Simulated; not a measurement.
# Calculated records

**Supercells of Σ13 (111) twist boundary in Li2S (234 atoms): plane waves and support functions**

The cell holds 234 atoms: 78 S and 156 Li. Its edges and angles: a = 14.558 Å, b = 14.558 Å, c = 21.360 Å, α = 90.0°, β = 90.0°, γ = 120.0°. It derives from Li2S (fluorite-type). fluorite-type Li2S (a = 5.71 A); two grains turned against each other by 27.80 deg about [111]; 1 x 1 coincidence cells, 1 lattice periods a grain, two boundaries a cell, upper grain shifted by [0, 0] of the boundary cell and opened by 0.79 A, no atom removed; not relaxed, displaced by a Gaussian of 0.02 A. Regions: lower grain, 117 atoms (39 S and 78 Li); upper grain, 117 atoms (39 S and 78 Li). The structure's axis is c.

```yaml
method: Kohn-Sham DFT, PBE, PAW (set soft_2), plane waves (and 1 further level or step)
program: unnamed code
settings_of_one_run: cutoff 420 eV, 3×3×2 k-mesh, Fermi-Dirac occupations, smearing width 0.025 eV, threads 5, outputs asked (dos, eigenvalues, forces, populations, stress), repeats 1×1×1, PAW set soft 2
cost: 6 runs, 4.3 min in all on 1 × NVIDIA H100 80GB HBM3 with 5 threads of AMD EPYC 7R13 (Zen 3), shared host (the runs of this entry)
notes: The program’s warnings: device shed. Each time is a single run, so ratios and crossover are rough. The bases also began from different starting densities. Between filled and empty levels lie 1.91 eV (on the run’s k-points); a semilocal functional tends to put such gaps too low. The geometry was built by rule, was displaced at random and isn’t relaxed at this level: its force components are 0.94 eV/Å r.m.s. The host structure and its lattice constant were typed by rule, without a check against the phase diagram.
free_energy_per_atom: -438.3314 eV/atom
density: 1.518 g/cm³
pressure: 0.2275 GPa
r_m_s_force_component: 0.9387 eV/Å
spacing_of_highest_filled_and_lowest_empty_level: 1.905 eV
wall_time_of_the_6_dft_runs: 4.3 min
```

Repeating the cell at Γ samples more k-points: in plane waves the energy difference from the dense mesh goes from 0.293 meV/atom at 234 atoms to 0.0216 at 936, and the force difference from 0.84 to 0.099 meV/Å. With plane waves, the time grows as the 1.5 power of the atom count between the two largest sizes, 234 and 936 atoms. The smaller run is short enough for fixed overheads to flatten this slope.

[Logs are printed without paths, hosts, clocks, repeated set-up lines and the standing remarks that a program may print on its own settings, such as how far it seeks lower states.]

[Hosts, paths, dates, database ids (printed as entryN), source tags and the programs' standing remarks are cut or masked in the printed files.]
